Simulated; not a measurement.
## Puckered SnSe bilayer (AB) in a perpendicular field

The cell holds 8 atoms: 4 Sn and 4 Se. Its edges and angles: a = 4.392 Å, b = 4.241 Å, c = 26.663 Å, α = 90.0°, β = 90.0°, γ = 90.0°. Regions: layer 1: puckered SnSe, 4 atoms (2 Sn and 2 Se); layer 2: puckered SnSe, 4 atoms (2 Sn and 2 Se). Vacuum lies along c.

```xyz
8
Lattice="4.3920 0.0000 0.0000 0.0000 4.2405 0.0000 0.0000 0.0000 26.6628" Properties=species:S:1:pos:R:3
Sn    0.1404    0.0000    9.0000
Se    2.0479    2.1203    9.2111
Se    4.2499    0.0000   11.7128
Sn    2.3459    2.1203   11.9324
Sn    0.1499    2.1203   14.7304
Se    2.0539    0.0000   14.9500
Se    4.2439    2.1203   17.4517
Sn    2.3364    0.0000   17.6628
```

```yaml
method: plane-wave DFT, PBE-D3(BJ), built-in PAW (and 1 further level or step)
program: unnamed code
settings_of_one_run: cutoff 420 eV, 10×10×1 k-mesh, Fermi-Dirac occupations, smearing width 0.02585 eV, 2 layers, stack puckered SnSe bilayer (AB), PAW set soft 2
cost: 12 runs, 37 min in all on 4 threads of Intel Xeon at 2.50GHz (Skylake/Cascade Lake), shared host (the runs of this entry)
notes: The program’s warnings: xc potential rough in thin density. Semilocal functionals give gaps that are too small, and excitons are not included. Spin-orbit coupling is left out, which matters for the bands of elements this heavy.
gap_without_field: 0.893 eV
ionisation_energy_upper_face: 4.40 eV
electron_affinity_upper_face: 3.51 eV
equivalent_conductor_thickness_atoms_held: 10.9 Å
```

The induced dipole equals that of a perfect conductor 10.94 Å thick, while the outer atoms lie 8.66 Å apart; an out-of-plane ε follows only once a thickness t is chosen, by 1 − 1/ε = 10.94 Å / t. The gap goes from 0.89 eV to 0.87 eV at -0.4 V/Å.

[Logs are printed without paths, hosts, clocks, repeated set-up lines and the standing remarks that a program may print on its own settings, such as how far it seeks lower states.]

[Hosts, paths, dates, database ids (printed as entryN), source tags and the programs' standing remarks are cut or masked in the printed files.]

[Maps of the electrostatic potential energy from the program leave out the sawtooth potential of an applied field or a dipole correction, so their vacuum need not be flat; planar profiles and work functions include it.]
